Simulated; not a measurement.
**Cs2TcCl6 (started from the K2PtCl6 type) (Fm-3m): how robust is the cRPA U?**

What does U in Cs2TcCl6 (started from the K2PtCl6 type) (Fm-3m) depend on besides the window?

Program: an electronic-structure code. Level of theory: constrained RPA on LDA, plane waves, PAW. Results are calculated unless marked as measured.

The structure was built from a prototype and need not be the compound's stable phase.

### 1. Set-up

Symmetry: Fm-3m, No. 225, cubic system. The conventional cell has a = 9.758 Å, b = 9.758 Å, c = 9.758 Å, α = 90.00°, β = 90.00°, γ = 90.00°. Nearest to Cs lie 12 Cl at 3.45 Å. Nearest to Tc lie 6 Cl at 2.32 Å. Nearest to Cl lie 1 Tc at 2.32 Å and 4 Cs at 3.45 Å. Farther neighbours and most contacts between anions are not listed.

The structure was relaxed with LDA. The structure type comes from a generator and need not be one that this composition takes. The structure was generated from a model, not taken from a measurement. The runs that relaxed it are not among those shown. The program's search for lower electronic states was switched off, so nothing shows that the state found is the lowest. Spin-orbit coupling is left out unless a step names it. The default PAW set here is soft_2. Its files were made with PBE.

### 2. Base: Tc t2g, bands v2 to c1, 2×2×2 mesh, medium accuracy

Constrained RPA screens the interaction with every transition except those inside the target bands, which a later many-body model would treat itself.

The input, input.yaml:

```yaml
crystal:
  lattice:
    - [0.0, 4.8789073, 4.8789073]
    - [4.8789073, 0.0, 4.8789073]
    - [4.8789073, 4.8789073, 0.0]
  atoms:
    - { symbol: Cs, position: [0.25, 0.25, 0.25] }
    - { symbol: Cs, position: [0.75, 0.75, 0.75] }
    - { symbol: Tc, position: [0.0, 0.0, 0.0] }
    - { symbol: Cl, position: [0.2379682099, 0.2379682099, 0.7620317901] }
    - { symbol: Cl, position: [0.7620317901, 0.7620317901, 0.2379682099] }
    - { symbol: Cl, position: [0.2379682099, 0.7620317901, 0.2379682099] }
    - { symbol: Cl, position: [0.7620317901, 0.2379682099, 0.7620317901] }
    - { symbol: Cl, position: [0.7620317901, 0.2379682099, 0.2379682099] }
    - { symbol: Cl, position: [0.2379682099, 0.7620317901, 0.7620317901] }
kpoints:
  mp_grid: { grid: [4, 4, 4] }
hamiltonian:
  xc: lda
scf:
  occupations: { method: gaussian, width: 0.08 }
  n_extra_bands: 19
  max_iter: 150
  lower_state_search: "off"
output:
  crpa:
    kmesh: [2, 2, 2]
    target_bands: [v2, c1]
    projections: [{ species: Tc, l: d, shell: 4, orbitals: [dxz, dyz, dxy] }]
  local_orbitals:
    kmesh: [4, 4, 4]
    orbitals: [{ species: Tc, l: d, shell: 4, orbitals: [dxz, dyz, dxy] }]
    window: { bands: [v2, c1] }
    seedname: lo
```

Launch:

```
> dft run input.yaml --threads 4 --pin off --max-ram 14745MiB --backend cpu --events-out ev --progress --plain --runs-dir out
```

Numbers of over 12 decimals in the logs are rounded to 6 here.

Log:

```text
scf.n_extra_bands = 19 over 38 filled bands (N_el = 75.0): the run solves 57 bands
Engine: dft, aarch64-unknown-linux-gnu
Pseudopotentials: kind: paw
Pseudopotential: Cs, paw, valence charge 9, recommended cutoff 420 eV (normal), Cs.paw
Pseudopotential: Tc, paw, valence charge 15, recommended cutoff 500 eV (normal), Tc.paw
Pseudopotential: Cl, paw, valence charge 7, recommended cutoff 420 eV (normal), Cl.paw
Functional definition: SPW92
  exchange = slater_x
  correlation = pw_c
Crystal: 9 atoms, lattice volume = 232.272 Å³
Basis set: ecut = 500 eV, 5961 PW (Γ)
Bands: 57, of which v1, the nominal top of the filled ones, is band 38 counted from 1 (37 counted from 0)
Symmetry: 48 space group operations
Space group: Fm-3m (ITA 225), of the structure as read, at distance tolerance 6.1e-5 Å
k-points: 8 of 64
Non-local potential: Cs, projectors of the file, l = 0: 3, l = 1: 2, l = 2: 2, l = 3: 2
Non-local potential: Tc, projectors of the file, l = 0: 3, l = 1: 3, l = 2: 2, l = 3: 2
Non-local potential: Cl, projectors of the file, l = 0: 2, l = 1: 2, l = 2: 2
PAW form: soft (Blöchl's): semilocal exchange-correlation on the pseudo side does not see the compensation charge
PAW frozen core: Cs, regenerated for the run's functional, and the local potential with it (the file was generated under x = pbe(κ = 0.804, μ = 0.219515), c = pbe(β = 0.066725))
PAW frozen core: Tc, regenerated for the run's functional, and the local potential with it (the file was generated under x = pbe(κ = 0.804, μ = 0.219515), c = pbe(β = 0.066725))
PAW frozen core: Cl, regenerated for the run's functional, and the local potential with it (the file was generated under x = pbe(κ = 0.804, μ = 0.219515), c = pbe(β = 0.066725))
PAW one-centre angular grid: Cs, 194 points (default); XC on 64 Gauss nodes
PAW one-centre angular grid: Tc, 590 points (default); XC on 64 Gauss nodes
PAW one-centre angular grid: Cl, 110 points (default); XC on 64 Gauss nodes
Initial density: superposition of atomic densities (chi_scale 0.1, normalization cell, long waves kept (reshape's long-wave potential 0.00 eV rms))
Initial wavefunctions: pseudopotential atomic-orbital guess
Functional: x = slater, c = lda
SCF iter   1: F=—  HF=-22572.869466 eV  |F-HF|=—  |Δ(HF+E_count)|=         —  Δρ=6.97e-2  dr2=2.75e1  ethr=3.10e-3  ⟨swp⟩=6.8  Hψ=2049  notcnv=0  defer=38
preconditioner: auto → Kerker (q_TF=auto, 2.260 Å⁻¹)  [metal: Δε(μ)=0.020 eV  Ē_g=11.991 eV  σ=0.080 eV  W_gap=0.14  n_scr=58 (ndim 8)  ℏωp=19.3 eV  f_vac=0.003  D(μ)=12.98/eV (n_scr^D=136)]
SCF iter   2: F=—  HF=-22569.658410 eV  |F-HF|=—  |Δ(HF+E_count)|=    3.21e0  Δρ=3.73e-2  dr2=9.02e0  ethr=3.10e-3  ⟨swp⟩=2.6  Hψ=699  notcnv=0  defer=101
[...]
SCF iter   7: F=—  HF=-22567.423156 eV  |F-HF|=—  |Δ(HF+E_count)|=   9.67e-6  Δρ=1.59e-4  dr2=1.91e-4  ethr=1.40e-6  ⟨swp⟩=2.4  Hψ=648  notcnv=0  defer=101
SCF iter   8: F=—  HF=-22567.423160 eV  |F-HF|=—  |Δ(HF+E_count)|=   3.18e-6  Δρ=5.19e-5  dr2=1.17e-5  ethr=2.54e-7  ⟨swp⟩=2.1  Hψ=556  notcnv=0  defer=101
SCF iter   9: F=-22567.423158 eV  HF=-22567.423158 eV  |F-HF|=3.78e-8  |Δ(HF+E_count)|=   1.30e-6  Δρ=5.37e-6  dr2=8.95e-8  ethr=1.33e-10  ⟨swp⟩=15.9  Hψ=2914  notcnv=0
SCF 1 converged in 9 iterations: F = -22567.423158 eV  dr2 = 8.95e-8
[...]
NSCF: frozen V_eff on 11 k-points
NSCF: frozen V_eff on 3 k-points
[...]
cRPA screening: q 1/8
cRPA screening: q 2/8
cRPA screening: q 6/8 (q-point 4)
SCF converged after 9 iterations
Free energy (F): -22567.423158 eV
Harris-Foulkes:  -22567.423158 eV  (|F-HF|=3.78e-8)
Internal energy: -22567.373894 eV  (E = F + TS)
E sigma→0 (E₀):  -22567.398526 eV
Entropy (-TS):   -0.049264 eV (-5.474 meV/atom)
Fermi energy:    5.500268 eV
--- Per-component energies (eV) ---
  E_band       = -423.462031
  E_kinetic    = 1876.227063
  E_local      = -4539.217795  (includes V_loc(G=0)·N_el)
  E_nonlocal   = 540.663089
  E_hartree    = 1567.309215
  E_xc         = -1218.813212
  E_vxc        = -1275.984349  (∫ρ·V_xc dr)
  E_paw        = -16720.801768  (= ΣΔE_a)
  E_vpaw       = -159.766013  (= ΣTr[D̂ρ^β])
  E_aug_tail   = 0.000250  (compensation charges beyond the density's cutoff)
  E_ewald      = -4074.936518
  E_core_change = 2.195784  (= ΣΔE_core)
  E_smearing   = -0.049264  (= −TS)
  E_closure    = -0.000000  (closes the sum)
  Σ components = -22567.423158   (vs F -22567.423158, Δ=0.00e0)
--- Band table (eV; the first three rows and the last of 8) ---
  k-point 0: bands = [... 34 lower, 3.8858, 3.8858, 5.3585, 5.3585, 5.3585, 8.5820, 8.5820, 9.9146, ... 15 higher]
  k-point 1: bands = [... 34 lower, 3.7060, 3.7571, 5.3695, 5.4531, 5.4531, 8.3959, 8.3959, 10.4579, ... 15 higher]
  k-point 2: bands = [... 34 lower, 3.5827, 3.5827, 5.3717, 5.5212, 5.5212, 8.2499, 8.2499, 11.4951, ... 15 higher]
  k-point 7: bands = [... 34 lower, 3.5613, 3.5613, 5.4507, 5.4507, 5.7250, 7.7806, 8.3378, 12.0186, ... 15 higher]
--- cRPA (band scheme, projected local orbitals): target bands 37..39 (1-based), 3 Wannier function(s), 2×2×2 mesh, 78 bands' worth read of 83 solved, ecut_chi 136.0 eV, v(q+G=0) probe_charge, pair densities all_electron ---
  bands read: the sum over 78 bands ends inside a degenerate multiplet in 4 slots, whose members it reads at an even weight; the widest, k=0: bands 78 to 80 (counted from 1) at 1/3 each
  χ-basis size per q: N_G = 832..869
  window electrons = 3.0000, filled by tetrahedron_uncorrected; constrained ε̄⁻¹(q = 0, 0) head = 0.264596; min gauge Gram eig = 0.6522
  Kanamori averages over each shell's own Wannier functions (sites counted from 0, functions from 1):
    Site 2, 4D, 3 of 5 d orbitals (Wannier functions 1, 2, 3; wannier90's mr 2, 3, 5):
      screened: U = 3.0066 eV, U' = 2.4481 eV, J = 0.2355 eV
      screened, to within: U = 9.0e-3 eV, U' = 9.0e-3 eV, J = 8.8e-4 eV
      bare: V = 10.6543 eV, V' = 9.8214 eV, J = 0.3419 eV
  Hermiticity witness max|P − P†| over intra, direct and exchange elements: 7.11e-15 eV (screened), 5.84e-27 eV (bare)
  Reality witness max|Im| over intra, direct and exchange elements: 1.61e-19 eV (screened), 1.05e-18 eV (bare)
```

Run time: 25 s. Hardware: 4 threads of Arm Neoverse V2, shared host; peak memory 1.2 GiB; 91 s of CPU time.

Numbers from this step:

```
U                                                 : 3.007 eV
U prime (inter-orbital)                           : 2.448 eV
J                                                 : 0.2355 eV
bare V                                            : 10.65 eV
bare J                                            : 0.3419 eV
stated bound on U                                 : 0.008979 eV
U over bare V                                     : 0.2822
electrons in the window                           : 3.000
head of the constrained inverse dielectric matrix : 0.2646
least eigenvalue of the projection's overlap      : 0.6522
target functions                                  : 3
bands in the sums                                 : 78
r.m.s. miss of the model bands                    : 0.001075 eV
width of the target bands                         : 0.6003 eV
weight of the projected orbitals in the window    : 0.6687
```

On the Tc t2g shell, screening brings the on-site interaction from 10.7 eV down to U = 3.01 eV.

### 3. Changed: 4×4×4 mesh

input.yaml: that of step 2 with these lines changed.

```diff
@@ -26,9 +26,4 @@
   crpa:
-    kmesh: [2, 2, 2]
+    kmesh: [4, 4, 4]
     target_bands: [v2, c1]
     projections: [{ species: Tc, l: d, shell: 4, orbitals: [dxz, dyz, dxy] }]
-  local_orbitals:
-    kmesh: [4, 4, 4]
-    orbitals: [{ species: Tc, l: d, shell: 4, orbitals: [dxz, dyz, dxy] }]
-    window: { bands: [v2, c1] }
-    seedname: lo
```

Log:

```text
[...]
Crystal: 9 atoms, lattice volume = 232.272 Å³
Basis set: ecut = 500 eV, 5961 PW (Γ)
Bands: 57, of which v1, the nominal top of the filled ones, is band 38 counted from 1 (37 counted from 0)
Symmetry: 48 space group operations
[...]
k-points: 8 of 64
[...]
SCF iter   1: F=—  HF=-22572.869466 eV  |F-HF|=—  |Δ(HF+E_count)|=         —  Δρ=6.97e-2  dr2=2.75e1  ethr=3.10e-3  ⟨swp⟩=6.8  Hψ=2049  notcnv=0  defer=38
[...]
SCF iter   9: F=-22567.423158 eV  HF=-22567.423158 eV  |F-HF|=3.78e-8  |Δ(HF+E_count)|=   1.30e-6  Δρ=5.37e-6  dr2=8.95e-8  ethr=1.33e-10  ⟨swp⟩=15.9  Hψ=2914  notcnv=0
SCF 1 converged in 9 iterations: F = -22567.423158 eV  dr2 = 8.95e-8
[...]
NSCF: frozen V_eff on 8 k-points
[...]
cRPA screening: q 1/64
cRPA screening: q 2/64
cRPA screening: q 10/64 (q-point 3)
cRPA screening: q 14/64 (q-point 6)
cRPA screening: q 20/64 (q-point 7)
cRPA screening: q 44/64 (q-point 8)
cRPA screening: q 56/64 (q-point 11)
cRPA screening: q 59/64 (q-point 28)
SCF converged after 9 iterations
Free energy (F): -22567.423158 eV
[...]
Internal energy: -22567.373894 eV  (E = F + TS)
E sigma→0 (E₀):  -22567.398526 eV
Entropy (-TS):   -0.049264 eV (-5.474 meV/atom)
Fermi energy:    5.500268 eV
[...]
--- Band table (eV; the first three rows and the last of 8) ---
  k-point 0: bands = [... 34 lower, 3.8858, 3.8858, 5.3585, 5.3585, 5.3585, 8.5820, 8.5820, 9.9146, ... 15 higher]
  k-point 1: bands = [... 34 lower, 3.7060, 3.7571, 5.3695, 5.4531, 5.4531, 8.3959, 8.3959, 10.4579, ... 15 higher]
  k-point 2: bands = [... 34 lower, 3.5827, 3.5827, 5.3717, 5.5212, 5.5212, 8.2499, 8.2499, 11.4951, ... 15 higher]
  k-point 7: bands = [... 34 lower, 3.5613, 3.5613, 5.4507, 5.4507, 5.7250, 7.7806, 8.3378, 12.0186, ... 15 higher]
[...]
χ-basis size per q: N_G = 830..869
[...]
Site 2, 4D, 3 of 5 d orbitals (Wannier functions 1, 2, 3; wannier90's mr 2, 3, 5):
      screened: U = 2.9178 eV, U' = 2.3674 eV, J = 0.2321 eV
      screened, to within: U = 9.5e-3 eV, U' = 9.5e-3 eV, J = 9.2e-4 eV
      bare: V = 10.4687 eV, V' = 9.6427 eV, J = 0.3381 eV
[...]
```

Wall time 2.5 min (4 threads); peak memory 1.7 GiB; 9.9 min of CPU time.

Numbers from this step:

```
U                                                 : 2.918 eV
U prime (inter-orbital)                           : 2.367 eV
J                                                 : 0.2321 eV
bare V                                            : 10.47 eV
bare J                                            : 0.3381 eV
stated bound on U                                 : 0.009491 eV
U over bare V                                     : 0.2787
electrons in the window                           : 3.000
head of the constrained inverse dielectric matrix : 0.2815
least eigenvalue of the projection's overlap      : 0.6489
target functions                                  : 3
bands in the sums                                 : 78
width of the target bands                         : 0.6003 eV
weight of the projected orbitals in the window    : 0.6687
```

On the Tc t2g shell, screening brings the on-site interaction from 10.5 eV down to U = 2.92 eV.

### 4. Changed: accuracy low

input.yaml: that of step 3 with these lines changed.

```diff
@@ -26,4 +26,5 @@
   crpa:
-    kmesh: [4, 4, 4]
+    kmesh: [2, 2, 2]
     target_bands: [v2, c1]
     projections: [{ species: Tc, l: d, shell: 4, orbitals: [dxz, dyz, dxy] }]
+    accuracy: low
```

Log:

```text
[...]
Crystal: 9 atoms, lattice volume = 232.272 Å³
Basis set: ecut = 500 eV, 5961 PW (Γ)
Bands: 57, of which v1, the nominal top of the filled ones, is band 38 counted from 1 (37 counted from 0)
Symmetry: 48 space group operations
[...]
k-points: 8 of 64
[...]
k-point 7: bands = [... 34 lower, 3.5613, 3.5613, 5.4507, 5.4507, 5.7250, 7.7806, 8.3378, 12.0186, ... 15 higher]
[...]
χ-basis size per q: N_G = 832..869
[...]
Site 2, 4D, 3 of 5 d orbitals (Wannier functions 1, 2, 3; wannier90's mr 2, 3, 5):
      screened: U = 2.9873 eV, U' = 2.4344 eV, J = 0.2333 eV
      screened, to within: U = 8.4e-2 eV, U' = 8.4e-2 eV, J = 7.4e-3 eV
      bare: V = 10.6543 eV, V' = 9.8214 eV, J = 0.3419 eV
[...]
[key lines of the parts left out:]
SCF converged after 9 iterations
Free energy (F): -22567.423158 eV
Fermi energy:    5.500268 eV
```

Elapsed: 13 s, on 4 threads; peak memory 1.1 GiB.

This step gave:

* U: 2.987 eV
* U prime (inter-orbital): 2.434 eV
* J: 0.2333 eV
* bare V: 10.65 eV
* bare J: 0.3419 eV
* stated bound on U: 0.08337 eV
* U over bare V: 0.2804
* electrons in the window: 3.000
* head of the constrained inverse dielectric matrix: 0.2631
* least eigenvalue of the projection's overlap: 0.6522
* target functions: 3
* bands in the sums: 78
* width of the target bands: 0.6003 eV
* weight of the projected orbitals in the window: 0.6687

On the Tc t2g shell, screening brings the on-site interaction from 10.7 eV down to U = 2.99 eV.

### 5. Changed: sums over states on smooth products

input.yaml: that of step 4 with these lines changed.

```diff
@@ -29,2 +29,5 @@
     projections: [{ species: Tc, l: d, shell: 4, orbitals: [dxz, dyz, dxy] }]
-    accuracy: low
+    accuracy: sum_over_states
+    pair_densities: pseudo
+    n_empty_bands: 76
+    ecut_chi: 136
```

Log:

```text
[...]
Crystal: 9 atoms, lattice volume = 232.272 Å³
Basis set: ecut = 500 eV, 5961 PW (Γ)
Bands: 57, of which v1, the nominal top of the filled ones, is band 38 counted from 1 (37 counted from 0)
Symmetry: 48 space group operations
[...]
k-points: 8 of 64
[...]
χ-basis size per q: N_G = 832..869
[...]
U and J over all bands: no bound (output.crpa.accuracy: sum_over_states); those below are of the sums over the bands read on the sphere of ecut_chi alone
[...]
Site 2, 4D, 3 of 5 d orbitals (Wannier functions 1, 2, 3; wannier90's mr 2, 3, 5):
      screened: U = 3.1731 eV, U' = 2.4913 eV, J = 0.2826 eV
      bare: V = 10.6543 eV, V' = 9.8214 eV, J = 0.3419 eV
[...]
[key lines of the parts left out:]
SCF converged after 9 iterations
Free energy (F): -22567.423158 eV
Fermi energy:    5.500268 eV
```

The job ended after 6.8 s (4 threads; peak memory 0.79 GiB; 26 s of CPU time).

This variant gives U = 3.17 eV against 3.01 eV. It is a finite sum over empty states with no bound on its error and stays out of the table below.

(Continued in part 2 of 2.)

[Paths, hosts, dates, memory and timing lines, banners, echoed tables and standing remarks are left out of the program output.]

[Logs are printed without paths, hosts, clocks, repeated set-up lines and the standing remarks that a program may print on its own settings, such as how far it seeks lower states.]

[Runs of the session that timed out or met a known fault of the program may be left out.]

[Hosts, paths, dates, database ids (printed as entryN), source tags and the programs' standing remarks are cut or masked in the printed files.]
